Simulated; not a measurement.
# Simulated STM of 1T-SnO2 on Pd(111)

Aim: Tersoff-Hamann images and vacuum spectra of 1T-SnO2 on Pd(111).

Calculated with an electronic-structure code; plane-wave DFT, PBE-D3(BJ), built-in PAW, in the first sound run; inputs show where later runs differ.

This is a report of a sequence of runs, with most program output left out.

## Step 1: Starting point

The cell holds 25 atoms: 16 Pd, 6 O and 3 Sn. Cell: a = 5.577 Å, b = 5.577 Å, c = 27.827 Å, α = 90.0°, β = 90.0°, γ = 120.0°. Vacuum lies along c.

## Step 2: Relaxation

The structure is relaxed first, because levels and dipoles at a surface follow the positions of the outer atoms.

Input file input.yaml:

```yaml
crystal:
  lattice:
    - [5.5772036004, 0.0, 0.0]
    - [-2.7886018002, 4.83, 0.0]
    - [0.0, 0.0, 27.8265320234]
  atoms:
    - { symbol: Pd, position: [0.0, 0.0, 0.3054638642] }
    - { symbol: Pd, position: [0.0, 0.5, 0.3054638642] }
    - { symbol: Pd, position: [0.5, 0.0, 0.3054638642] }
    - { symbol: Pd, position: [0.5, 0.5, 0.3054638642] }
    - { symbol: Pd, position: [0.33333333, 0.16666667, 0.3861743367] }
    - { symbol: Pd, position: [0.33333333, 0.66666667, 0.3861743367] }
    - { symbol: Pd, position: [0.83333333, 0.16666667, 0.3861743367] }
    - { symbol: Pd, position: [0.83333333, 0.66666667, 0.3861743367] }
[... 13 atom lines left out ...]
    - { symbol: Sn, position: [0.16666667, 0.5, 0.6623931727] }
    - { symbol: O, position: [0.5, 0.83333334, 0.6945361358] }
    - { symbol: O, position: [0.83333333, 0.5, 0.6945361358] }
    - { symbol: O, position: [0.16666667, 0.16666667, 0.6945361358] }
kpoints:
  mp_grid: { grid: [6, 6, 1] }
hamiltonian:
  xc: pbe
  dispersion: d3bj
scf:
  occupations: { method: fermi_dirac, width: 0.1 }
  convergence: { dr2_threshold: 1.0e-08 }
efield:
  axis: 3
  dipole_correction: true
  ramp_position: 0.97
  ramp_width: 0.06
relax:
  f_tol: 0.015
  max_steps: 90
  constraints: [{ sites: [0, 1, 2, 3, 4, 5, 6, 7] }]
output:
  write_potential: true
  write_density: true
  volumetric_format: npy
```

The run is started by

```bash
dft run input.yaml --threads 4 --pin off --max-ram 12288MiB --backend cpu --events-out ev --progress --plain --runs-dir out
```

Wall time 3 min (4 threads of Intel Xeon Platinum 8375C at 2.90GHz (Ice Lake), shared host); peak memory 3.6 GiB; 11 min of CPU time.

Relaxation path:

```
step  energy less that of the first step (eV)  largest force component (eV/Å)
   1                                   0.0000                          1.6796
   2                                  -0.7213                          0.3507
   3                                  -0.7841                          0.1064
   4                                  -0.7867                          0.0666
   5                                  -0.7879                          0.0103
```

The run keeps the 3 symmetry operations that it works with, so distortions that break them were not tested.

The atoms that moved most (Å):

| atom | dx | dy | dz | length |
| --- | --- | --- | --- | --- |
| O23 | 0.004 | -0.007 | 0.388 | 0.388 |
| O24 | -0.009 | 0.000 | 0.388 | 0.388 |
| O25 | 0.004 | 0.008 | 0.388 | 0.388 |
| Sn20 | 0.001 | -0.002 | 0.278 | 0.278 |
| Sn22 | -0.003 | 0.000 | 0.278 | 0.278 |
| Sn21 | 0.001 | 0.002 | 0.278 | 0.278 |
| O19 | 0.000 | 0.000 | 0.140 | 0.140 |
| O18 | 0.000 | 0.000 | 0.138 | 0.138 |

Final coordinates:

```cif
data_structure
_symmetry_space_group_name_H-M 'P 1'
_symmetry_Int_Tables_number 1
_cell_length_a 5.5772
_cell_length_b 5.5772
_cell_length_c 27.8265
_cell_angle_alpha 90.000
_cell_angle_beta 90.000
_cell_angle_gamma 120.000
_cell_volume 749.59
loop_
_atom_site_label
_atom_site_type_symbol
_atom_site_fract_x
_atom_site_fract_y
_atom_site_fract_z
_atom_site_occupancy
Pd1 Pd 0.00000 0.00000 0.30546 1
Pd2 Pd 0.00000 0.50000 0.30546 1
Pd3 Pd 0.50000 0.00000 0.30546 1
Pd4 Pd 0.50000 0.50000 0.30546 1
Pd5 Pd 0.33333 0.16667 0.38617 1
Pd6 Pd 0.33333 0.66667 0.38617 1
Pd7 Pd 0.83333 0.16667 0.38617 1
Pd8 Pd 0.83333 0.66667 0.38617 1
Pd9 Pd 0.16802 0.33420 0.46554 1
Pd10 Pd 0.16667 0.83333 0.46533 1
Pd11 Pd 0.66580 0.33382 0.46554 1
Pd12 Pd 0.66618 0.83198 0.46554 1
Pd13 Pd 0.00041 0.99998 0.54527 1
Pd14 Pd 0.00002 0.50042 0.54527 1
Pd15 Pd 0.49958 0.99959 0.54527 1
Pd16 Pd 0.50000 0.50000 0.54745 1
O17 O 0.50000 0.50000 0.63421 1
O18 O 0.83333 0.16667 0.63522 1
O19 O 0.16667 0.83333 0.63529 1
Sn20 Sn 0.50001 0.16621 0.67239 1
Sn21 Sn 0.83379 0.83381 0.67239 1
Sn22 Sn 0.16619 0.49999 0.67239 1
O23 O 0.50003 0.83180 0.70847 1
O24 O 0.83177 0.49997 0.70847 1
O25 O 0.16820 0.16823 0.70847 1
```

This step gave:

- energy at zero smearing: -133046.7568 eV
- work function, upper face: 5.345 eV
- work function, lower face: 5.212 eV
- dipole along the normal: -0.01990 e·Å
- step between the vacuum levels: 0.1337 eV

The relaxation took 5 steps and lowered the energy by 0.79 eV; the largest force on the free atoms ends at 0.010 eV/Å.

The work function of the upper face is 5.35 eV.

## Step 3: Band densities for the images

This step: plane-wave DFT, PBE-D3(BJ), built-in PAW; Tersoff-Hamann images.

In the Tersoff-Hamann model the current follows the density of the states between the Fermi level and the bias, at the tip's place. That density is a faint tail, so the mesh is dense, empty bands are added and converged tightly, and narrow windows give the spectrum.

Input file input.yaml:

```yaml
crystal:
  lattice:
    - [5.5772036004, 0.0, 0.0]
    - [-2.7886018002, 4.83, 0.0]
    - [0.0, 0.0, 27.8265320234]
  atoms:
    - { symbol: Pd, position: [0.0, 0.0, 0.3054638642] }
    - { symbol: Pd, position: [0.0, 0.5, 0.3054638642] }
    - { symbol: Pd, position: [0.5, 0.0, 0.3054638642] }
    - { symbol: Pd, position: [0.5, 0.5, 0.3054638642] }
    - { symbol: Pd, position: [0.3333333333, 0.1666666667, 0.3861743367] }
    - { symbol: Pd, position: [0.3333333333, 0.6666666667, 0.3861743367] }
    - { symbol: Pd, position: [0.8333333333, 0.1666666667, 0.3861743367] }
    - { symbol: Pd, position: [0.8333333333, 0.6666666667, 0.3861743367] }
[... 13 atom lines left out ...]
    - { symbol: Sn, position: [0.1661929907, 0.4999850194, 0.6723916749] }
    - { symbol: O, position: [0.5000304063, 0.8317991084, 0.7084693002] }
    - { symbol: O, position: [0.8317687022, 0.4999695937, 0.7084693002] }
    - { symbol: O, position: [0.1682008916, 0.1682312978, 0.7084693002] }
kpoints:
  mp_grid: { grid: [12, 12, 1] }
hamiltonian:
  xc: pbe
  dispersion: d3bj
scf:
  occupations: { method: fermi_dirac, width: 0.05 }
  convergence: { dr2_threshold: 1.0e-09 }
  n_extra_bands: 46
efield:
  axis: 3
  dipole_correction: true
  ramp_position: 0.97
  ramp_width: 0.06
output:
  band_densities:
    - { e_range: [-0.2, 0] }
    - { e_range: [-0.7, 0] }
    - { e_range: [-1.5, 0] }
    - { e_range: [0, 0.2] }
    - { e_range: [0, 0.7] }
    - { e_range: [0, 1.5] }
    - { e_range: [-2.0, -1.8] }
    - { e_range: [-1.8, -1.6] }
    - { e_range: [-1.6, -1.4] }
    - { e_range: [-1.4, -1.2] }
    - { e_range: [-1.2, -1.0] }
    - { e_range: [-1.0, -0.8] }
    - { e_range: [-0.8, -0.6] }
    - { e_range: [-0.6, -0.4] }
    - { e_range: [-0.4, -0.2] }
    - { e_range: [0.2, 0.4] }
    - { e_range: [0.4, 0.6] }
    - { e_range: [0.6, 0.8] }
    - { e_range: [0.8, 1.0] }
    - { e_range: [1.0, 1.2] }
    - { e_range: [1.2, 1.4] }
    - { e_range: [1.4, 1.6] }
    - { e_range: [1.6, 1.8] }
    - { e_range: [1.8, 2.0] }
  band_residual_tolerance: 0.0001
  dos: { projected: true, e_range: [-5, 4] }
  write_potential: true
  write_density: true
  volumetric_format: npy
```

It took 3.1 min on 4 threads; peak memory 6.4 GiB; 12 min of CPU time.

This step gave:

```
energy at zero smearing        : -133046.7062 eV
work function, upper face      : 5.386 eV
work function, lower face      : 5.248 eV
dipole along the normal        : -0.02044 e·Å
decay constant at -0.2 V       : 1.208 Å⁻¹
decay constant at -0.7 V       : 1.223 Å⁻¹
decay constant at -1.5 V       : 1.242 Å⁻¹
decay constant at +0.2 V       : 1.188 Å⁻¹
decay constant at +0.7 V       : 1.162 Å⁻¹
decay constant at +1.5 V       : 1.134 Å⁻¹
step between the vacuum levels : 0.1373 eV
```

Tip height over the top atom over a1 and a2. Constant current at the density 3.920e-06 e/Å^3, sample bias +0.7 V.

Values in Å, 12 rows by 16 columns, each cell a mean:
```
3.501 3.498 3.494 3.489 3.488 3.493 3.502 3.511 3.517 3.516 3.511 3.504 3.497 3.495 3.497 3.500
3.494 3.489 3.485 3.484 3.489 3.499 3.510 3.518 3.521 3.518 3.511 3.503 3.497 3.495 3.496 3.497
3.493 3.489 3.485 3.487 3.495 3.505 3.514 3.519 3.517 3.511 3.503 3.497 3.495 3.496 3.498 3.498
3.501 3.495 3.492 3.494 3.500 3.506 3.509 3.507 3.501 3.495 3.491 3.492 3.498 3.504 3.507 3.506
3.507 3.500 3.496 3.496 3.498 3.499 3.497 3.492 3.486 3.483 3.487 3.495 3.506 3.513 3.516 3.514
3.507 3.500 3.496 3.495 3.494 3.492 3.487 3.481 3.477 3.481 3.490 3.502 3.515 3.521 3.521 3.516
3.500 3.496 3.496 3.497 3.496 3.492 3.486 3.480 3.481 3.488 3.499 3.509 3.517 3.518 3.515 3.508
3.494 3.497 3.501 3.505 3.504 3.499 3.493 3.488 3.489 3.494 3.502 3.508 3.509 3.506 3.501 3.495
3.495 3.503 3.511 3.514 3.513 3.507 3.500 3.495 3.494 3.497 3.499 3.500 3.496 3.491 3.488 3.488
3.502 3.513 3.520 3.521 3.516 3.508 3.501 3.497 3.495 3.495 3.495 3.491 3.485 3.482 3.483 3.490
3.509 3.517 3.519 3.517 3.509 3.503 3.498 3.497 3.498 3.498 3.496 3.491 3.486 3.484 3.488 3.497
3.509 3.512 3.510 3.505 3.498 3.495 3.496 3.501 3.505 3.506 3.503 3.498 3.492 3.491 3.494 3.501
```
Columns: a1 from 0 to 0.95; rows upwards: a2 from 0 to 0.95.

Tip height over the top atom over a1 and a2. Constant current at the density 9.984e-06 e/Å^3, sample bias +1.5 V.

Ten even steps from '_' (3.472 Å) to '@' (3.526 Å):
```
++++==--::::::--++##%%%%##**++========++
==--::......::==**%%@@@@%%##**++========
--::..____..--++%%@@@@@@%%##++==========
--::..__..::==##%%@@@@@@##**++==========
--::....::--++##%%@@%%##**++======++++==
==--::::--==**######**++==----==++****++
++==----==++******++==--::::--++**######
**++======++++++==--::....::==**##%%%%%%
##++==========--::..____..--++##@@@@@@%%
**++========--::..______::==**%%@@@@@@%%
++==========--::..____..--++##@@@@@@%%##
========++++==--::....::==**##%%%%##**++
--==++++****++==--::::--++**####**++==--
--==**######**++==----==++++**++==--::::
--++##%%@@%%##**++========++==--::....::
==**%%@@@@@@##**++==========--::..__..::
++##@@@@@@%%##**++========--::..____..--
**%%@@@@%%##**++==========--::......::==
##%%%%%%##++========++++++==--::::::--++
**##**++==------==++**##**++==------==++
```
Columns: a1 from 0 to 0.95; rows upwards: a2 from 0 to 0.95.

Tip height over the top atom over a1 and a2. Constant current at the density 6.657e-07 e/Å^3, sample bias -0.2 V.

Ten even steps from '0' (3.461 Å) to '9' (3.526 Å):
```
76654345689998766667
65433346799998765566
54322356899987655555
43323457899876544555
44333467888754444555
55444567766443345566
66555556543222346777
76655554321112357888
87655443210012468999
87654432100013689999
76554432100124789998
66555442111245789987
66666543222346788776
56777764333456776655
67888865444456665555
68999876544556554445
79999875555566554456
89998765556666554557
89987655567777655567
88765445678887665667
```
Columns: a1 from 0 to 0.95; rows upwards: a2 from 0 to 0.95.

Tip height over the top atom over a1 and a2. Constant current at the density 2.475e-06 e/Å^3, sample bias -0.7 V.

Ten even steps from '0' (3.475 Å) to '9' (3.524 Å):
```
55543234578886543345
44322235789987543344
33211246899986543344
32212357899875433344
43222457888754333444
54333467776543334565
65434456554322346777
75444444432112457888
75443333210013578998
65433332100024689998
54333332100135789987
43344443211245788865
33455554322345676644
34567765433345554332
35788875433344433222
46899876433333321113
68999875433333221123
68998764444444321234
78887544445554332245
67765433456766433345
```
Columns: a1 from 0 to 0.95; rows upwards: a2 from 0 to 0.95.

Density over a1 and a2. Constant height 3.5 Å over the top atom, sample bias -1.5 V.

Ten even steps from '0' (3.62 × 1e-6 e/Å³) to '9' (4.09 × 1e-6 e/Å³):
```
44432112467876533334
32210124689987533233
21100135799986432222
21000246899875432232
22111246888754323333
43212356776532234454
54222345554222245666
64323344321112357887
64322332210012578998
54322222100014689997
43223322100125789986
33334432111235788764
23345554222245676543
23567765322344554322
35788875432333332111
46899875432233211012
57999864322232210013
68998653323333211124
67876432234444321234
56654222345665432234
```
Columns: a1 from 0 to 0.95; rows upwards: a2 from 0 to 0.95.

Local density of states 4 A over the top atom against energy, zero at the Fermi level; values in e/(Å³ eV):

| energy (eV) | mean over the cell | over O (atom 23) | over Sn (atom 20) |
| --- | --- | --- | --- |
| -1.90 | 5.6e-8 | 7.1e-8 | 5.0e-8 |
| -1.70 | 1.0e-7 | 1.2e-7 | 1.0e-7 |
| -1.50 | 2.2e-7 | 2.4e-7 | 2.1e-7 |
| -1.30 | 9.0e-8 | 1.0e-7 | 8.6e-8 |
| -1.10 | 9.5e-8 | 1.1e-7 | 9.0e-8 |
| -0.90 | 4.2e-7 | 4.4e-7 | 4.1e-7 |
| -0.70 | 1.3e-6 | 1.3e-6 | 1.3e-6 |
| -0.50 | 1.2e-6 | 1.2e-6 | 1.1e-6 |
| -0.30 | 1.4e-6 | 1.5e-6 | 1.4e-6 |
| -0.10 | 1.0e-6 | 1.0e-6 | 9.9e-7 |
| 0.10 | 1.6e-6 | 1.7e-6 | 1.6e-6 |
| 0.30 | 9.2e-7 | 9.4e-7 | 9.1e-7 |
| 0.50 | 2.5e-6 | 2.6e-6 | 2.5e-6 |
| 0.70 | 1.2e-6 | 1.3e-6 | 1.2e-6 |
| 0.90 | 3.6e-6 | 3.7e-6 | 3.6e-6 |
| 1.10 | 1.3e-6 | 1.4e-6 | 1.3e-6 |
| 1.30 | 4.9e-6 | 5.1e-6 | 4.9e-6 |
| 1.50 | 2.5e-6 | 2.7e-6 | 2.5e-6 |
| 1.70 | 4.1e-6 | 4.4e-6 | 4.0e-6 |
| 1.90 | 4.7e-6 | 5.0e-6 | 4.6e-6 |

States from -0.2 to 0 eV. Planar mean of the window's density against height over the top atom:

```csv
height over the top atom (Å),planar mean of the window's density (e/Å³)
1.50,6.2e-5
1.75,3.6e-5
2.00,2.1e-5
2.25,1.2e-5
2.50,7.0e-6
2.75,3.9e-6
3.00,2.2e-6
3.25,1.2e-6
3.50,6.7e-7
3.75,3.6e-7
4.00,2.0e-7
4.25,1.1e-7
4.50,5.9e-8
4.75,3.2e-8
5.00,1.8e-8
5.25,9.5e-9
5.50,5.2e-9
5.75,2.8e-9
6.00,1.5e-9
6.25,8.3e-10
6.50,4.5e-10
6.75,2.4e-10
```

Projected DOS per atom over height of the atomic layer and energy from the Fermi level. Layers: Pd4 Pd4 Pd4 Pd4 O3 Sn3 O3 from below.

Ten even steps from '0' (0.01 states/eV) to '9' (2.95 states/eV), each cell a mean:
```
0000010
0000000
0000010
0000121
0000020
0000000
0000000
0000000
0000000
5665000
8777000
8558000
7557000
7557000
9558000
9888000
5675000
4553204
5556609
4655304
2883202
1441403
```
Columns: height of the atomic layer (Å) from 8.5 to 19.7 (not evenly spaced); rows upwards: energy from the Fermi level (eV) from -4.97 to 3.92.

Band density in the ca plane at fractional y = 0.500, with atoms of Pd and O and Sn within 0.2 Å of it.

Values in Å⁻³, 8 rows by 16 columns, each cell a mean:
```
0.19 0.01 0.01 0.00 0.01 0.01 0.15 0.13 0.01 0.00 0.00 0.00 0.00 0.00 0.00 0.00
0.02 0.01 0.05 0.01 0.05 0.02 0.01 0.01 0.00 0.00 0.00 0.01 0.00 0.00 0.00 0.00
0.04 0.01 0.04 0.01 0.04 0.02 0.03 0.03 0.00 0.00 0.00 0.00 0.00 0.00 0.00 0.00
0.28 0.02 0.00 0.00 0.00 0.01 0.24 0.25 0.01 0.03 0.00 0.00 0.00 0.00 0.00 0.00
0.20 0.01 0.01 0.00 0.01 0.01 0.15 0.17 0.01 0.01 0.00 0.00 0.00 0.00 0.00 0.00
0.02 0.01 0.05 0.01 0.05 0.02 0.01 0.01 0.00 0.00 0.00 0.00 0.00 0.00 0.00 0.00
0.04 0.01 0.04 0.01 0.03 0.01 0.03 0.03 0.00 0.00 0.00 0.00 0.00 0.00 0.00 0.00
0.26 0.02 0.00 0.00 0.00 0.01 0.20 0.17 0.01 0.00 0.00 0.00 0.00 0.00 0.00 0.00
```
Columns run along c (16.0 Å, from fractional 0.30 to 0.88 of the cell), rows up along a (5.6 Å). Atoms in or near the plane, at fractional coordinates: Pd at (0.31, 0.00), Pd at (0.31, 0.50), Pd at (0.55, 0.00), Pd at (0.55, 0.50), O at (0.63, 0.50), Sn at (0.67, 0.17), O at (0.71, 0.83).

[end of part 1 of 2]

[Logs are printed without paths, hosts, clocks, repeated set-up lines and the standing remarks that a program may print on its own settings, such as how far it seeks lower states.]

[Hosts, paths, dates, database ids (printed as entryN), source tags and the programs' standing remarks are cut or masked in the printed files.]
